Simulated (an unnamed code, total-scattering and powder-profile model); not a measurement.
# The PDF of Be₃Si₂

Space group P-3m1 (no. 164), a = 3.6053 Å, c = 4.9980 Å.

| site | atom | x | y | z |
| --- | --- | --- | --- | --- |
| 2d | Si | 1/3 | 2/3 | 0.1431 |
| 1b | Be | 0 | 0 | 1/2 |
| 2d | Be | 1/3 | 2/3 | 0.6047 |

A made-up structure: cell and coordinates come from a PBEsol relaxation of a made-up starting structure.

Simulated PDF in the usual small-box form: Gaussian pair peaks weighted by bi bj/⟨b⟩² (atomic numbers for X-rays), the baseline −4πρ₀r, resolution damping and a Fourier cut at Qmax. Settings: X-ray weights (bi = Z), Uiso Si 0.0098, Be 0.011 Å², Qmax 27 Å⁻¹, Qdamp 0.045 Å⁻¹, Qbroad 0 Å⁻¹, δ₂ 1 Å², r up to 10.0 Å.

Predict G(r) up to 10 Å.

| maximum (Å) | G (Å⁻²) | heaviest pairs near it |
| --- | --- | --- |
| 2.50 | 5.1 | Si–Si 2.526 Å, 3 per Si on average; Si–Be 2.307 to 2.434 Å, 4 per Si on average |
| 3.62 | 3.1 | Si–Si 3.605 Å, 6 per Si on average |

Weights bi bj/⟨b⟩² an atom pair: Si–Si 3.06, Si–Be 0.88, Be–Be 0.25.

Further pairs under 3.3 Å, not among the heaviest above: Be–Be 2.146 Å, 4 per Be; Be–Be 2.330 Å, 2 per Be; Si–Be 2.691 Å, 1 per Si; Si–Be 2.741 Å, 3 per Si.

Maxima of clear prominence from the shortest distance on, r in Å (G in Å⁻²): 2.50 (5.1), 3.62 (3.1), 4.34 (5.7), 5.66 (3.4), 6.20 (5.2), 6.63 (2.3), 7.65 (2.9), 8.40 (3.0), 9.15 (-1.6), 9.80 (4.3).

Partial contributions at the maxima (each with its share of the baseline):

```
r (Å)  Si-Si  Si-Be  Be-Be
 2.50    3.0    2.2   -0.1
 3.60    4.0   -1.3    0.3
 4.35    0.6    5.0    0.1
 5.65    1.4    1.6    0.3
 6.20    6.3   -1.9    0.8
 6.65    0.2    2.4   -0.4
 7.65    0.2    2.7    0.0
 8.40    1.0    2.2   -0.3
 9.15   -1.4   -0.2    0.0
 9.80   -0.3    4.9   -0.3
```

The run (unnamed code, cell relaxation, PBEsol, Be3Si2, 5 atoms, k-mesh 9×9×6, cutoff 420 eV) took 10 s on 4 threads of Arm Neoverse V1, shared host.

[Logs are printed without paths, hosts, clocks, repeated set-up lines and the standing remarks that a program may print on its own settings, such as how far it seeks lower states.]

[A formula made up here can match a known compound.]
